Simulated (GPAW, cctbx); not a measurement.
# How far are the atoms of Sn4Te3Se from free atoms?

Question: by how much does bonding change the structure factors of Sn4Te3Se?

The cell is our own: ordered rocksalt alloy in the eight-atom cube, 1 of 4 Te sites given to Se. All numbers below are calculated.

**1. Relax the structure**

The density hangs on the geometry, so cell and atoms are relaxed first, with the symmetry held. The cutoff is set higher than for the density because stress converges slowly with plane waves.

Settings: GPAW 26.7.0, PBE, 650 eV, 3×3×3 k-points, Fermi–Dirac width 0.02 eV, BFGS to 0.02 eV/Å.

```text
cell
1.0
     6.325000000    0.000000000    0.000000000
     0.000000000    6.325000000    0.000000000
     0.000000000    0.000000000    6.325000000
Se Sn Te
1 4 3
Direct
0.000000000 0.000000000 0.000000000
0.500000000 0.000000000 0.000000000
0.500000000 0.500000000 0.500000000
0.000000000 0.000000000 0.500000000
0.000000000 0.500000000 0.000000000
0.000000000 0.500000000 0.500000000
0.500000000 0.000000000 0.500000000
0.500000000 0.500000000 0.000000000
```

```console
$ OMP_NUM_THREADS=1 mpirun -n 4 gpaw python run.py > gpaw.log
```

```text
BFGS:    0      -32.082864        0.002634
cell  6.3250 6.3250 6.3250  90.00 90.00 90.00
volume 253.036 A^3, largest force 0.000 eV/A, largest stress 0.01 GPa
```

The starting cell already met the threshold. After 0 steps the volume has changed by 0.0 % and the energy by 0.000 eV; the largest stress left is 0.01 GPa. It took 35 s on 4 cores of Arm Neoverse N1 (shared host), peak memory 1.2 GiB.

Relaxed structure: Pm-3m (no. 221), a = 6.3250 Å, b = 6.3250 Å, c = 6.3250 Å, α = 90.00°, β = 90.00°, γ = 90.00°.

| atom | mult. | x | y | z |
| --- | --- | --- | --- | --- |
| Te1 | 3 | 0 | 1/2 | 1/2 |
| Sn1 | 3 | 1/2 | 0 | 0 |
| Sn2 | 1 | 1/2 | 1/2 | 1/2 |
| Se1 | 1 | 0 | 0 | 0 |

**2. The all-electron density**

X-rays see the whole electron density, so the PAW density is rebuilt with its core regions. Subtracting spherical free atoms from the same code cancels the cores and leaves the deformation density Δρ, the part due to bonding.

Settings: PBE, 600 eV, 4×4×4 k-points, Fermi–Dirac width 0.02 eV; primitive cell of 8 atoms.

```console
$ OMP_NUM_THREADS=1 mpirun -n 4 gpaw python run.py > gpaw.log
```

```text
|iter:   1|       0s |  -32.029155 | +0.01 |       |
|iter:   2|       7s |  -31.962503 | -1.84 | -1.39 |
|iter:   3|      16s |  -31.692795 | -1.99 | -1.44 |
...
|iter:   7|      42s |  -31.701757c| -6.01 | -3.34 |
|iter:   8|      47s |  -31.701755c| -6.89 | -3.99 |
|iter:   9|      53s |  -31.701758c| -7.83c| -4.57c|
```

```text
grid (72, 72, 72)  electrons 390.000  moved by bonding 1.200 e
deformation density beyond 0.5 A of the nuclei: max 0.039, min -0.030 e/A^3
atom        x       y       z   Voronoi charge  moment
Te1    0.0000  0.5000  0.5000     -0.160       0.00
Te2    0.5000  0.0000  0.5000     -0.160       0.00
Te3    0.5000  0.5000  0.0000     -0.160       0.00
Sn4    0.5000  0.0000  0.0000      0.204       0.00
Sn5    0.5000  0.5000  0.5000      0.153       0.00
Sn6    0.0000  0.0000  0.5000      0.204       0.00
Sn7    0.0000  0.5000  0.0000      0.204       0.00
Se8    0.0000  0.0000  0.0000     -0.285       0.00
mean inner potential of superposed free atoms 15.820 V
total magnetic moment 0.000 muB
```

Deformation density in a plane through the shortest contact of the Te atom at the origin, in 0.01 e/Å³ (clipped at ±99); x from -1.6 to 4.8 Å, y from 2.4 down to -2.4 Å:

```text
  1  -1  -2  -1   0  -2  -1   0   1   1   0   0   0   0   1   1
  0  -1  -1   1   1   0  -1   0   0   1   2   3   3   1   0   0
  0   0   1   3   3   2   0   0   0   0   2   4   3   1   0   0
  0   0   1   3   3   2   1   0   0  -1   0   1   1   0  -1   0
  1   1   0   0   0   0   1   1   0  -1  -2   0  -1  -2  -1   1
  3   2   0  -2   .  -2   1   3   2  -1   1   .   0  -1   1   3
  4   3   0   .   .  -1   2   4   3  -1   1   .   .   1   1   4
  3   2   0  -2   .  -2   1   3   2  -1   1   .   0  -1   1   3
  1   1   0   0   0   0   1   1   0  -1  -2   0  -1  -2  -1   1
  0   0   1   3   3   2   1   0   0  -1   0   1   1   0  -1   0
  0   0   1   3   3   2   0   0   0   0   2   4   3   1   0   0
  0  -1  -1   1   1   0  -1   0   0   1   2   3   3   1   0   0
  1  -1  -2  -1   0  -2  -1   0   1   1   0   0   0   0   1   1
```

Atoms in or within 0.15 Å of the plane: Te (0.0, 0.0), Sn (3.2, 0.0) Å. Dots mark points within about 0.45 Å of a nucleus; large values next to them are atomic features.

Se gains most (-0.28 e) and Sn loses most (+0.19 e), in averages over each element's sites, as electronegativity suggests. Such charges fall far short of formal ones, since overlapping free atoms already put density on their neighbours. Along the shortest contact from the Te atom at the map's origin, Te–Sn at 3.16 Å, Δρ is +0.04 e/Å³ at the midpoint and highest, +0.04, 1.40 Å from Te (points within 0.5 Å of a nucleus left out): little piles up between the atoms. At the midpoints of other shortest contacts it is +0.03 (Sn–Se, 3.16 Å) e/Å³. Point values carry grid noise of about 0.01 e/Å³. The run needed 9 iterations, 79 s.

**3. Structure factors**

The Fourier components of Δρ, added to those of the free atoms, give the static X-ray structure factors; the Mott–Bethe relation turns them into the Fourier components V of the potential that fast electrons feel.

```text
static structure factors of the conventional cell: F in electrons, V (Mott-Bethe) in volts
   h  k  l      d  |F| table  |F| free   |F| DFT   change   |V| free  |V| DFT  change %
   0  1  0  6.3250    17.130    17.153    17.114   -0.039     0.614    0.642      4.6
   0  1  1  4.4725    16.472    16.498    16.424   -0.074     0.544    0.571      5.0
   1  1  1  3.6517     9.491     9.469     8.983   -0.486     0.128    0.246     91.6
   0  2  0  3.1625   332.980   333.137   333.357    0.221    10.302   10.262     -0.4
   0  2  1  2.8286    15.133    15.142    15.102   -0.040     0.414    0.420      1.4
   1  2  1  2.5822    14.796    14.804    14.751   -0.053     0.386    0.392      1.7
   0  2  2  2.2362   302.379   302.426   302.137   -0.288     7.933    7.959      0.3
   1  2  2  2.1083    13.946    13.965    13.927   -0.038     0.325    0.328      0.9
   0  3  0  2.1083    13.946    13.965    14.029    0.064     0.325    0.320     -1.6
   0  3  1  2.0001    13.701    13.725    13.785    0.060     0.310    0.305     -1.4
   1  3  1  1.9071     8.479     8.378     8.660    0.283     0.107    0.088    -17.4
   2  2  2  1.8259   281.086   281.025   280.644   -0.381     6.581    6.604      0.3
   0  3  2  1.7542    13.050    13.083    13.109    0.026     0.274    0.273     -0.5
   1  3  2  1.6904    12.855    12.890    12.911    0.022     0.265    0.263     -0.4
```

The largest X-ray change is -0.49 e on 111, 5.1 % of |F|. For electrons V goes as (Z − F)/g², so a change of F counts against Z − F, which is small at low angle and wherever the atoms' terms cancel: |V| of 111 moves by +91.6 % (0.13 to 0.25 V) against -5.1 % in |F|. The last three rows still change by up to 0.38 e; the table stops while the angles are still low. The tabulated Hartree–Fock atoms differ from the free DFT atoms by up to 0.16 e, so the choice of reference atom matters too.

**4. Answer**

Bonding moves 1.20 e in the primitive cell of Sn4Te3Se and changes the structure factors of the conventional cell in the table above by at most 0.49 e (111, 5.1 %). The shortest bond, Te–Sn, has Δρ = +0.04 e/Å³ at its midpoint. Limits: static density, frozen cores, no spin–orbit coupling.

[Outputs are excerpts: Python notices, other lines and further rows are left out; steps that failed or that the build refused (PBEsol, TPSS) are not shown.]

[Logs are printed without paths, hosts, clocks, repeated set-up lines and the standing remarks that a program may print on its own settings, such as how far it seeks lower states.]
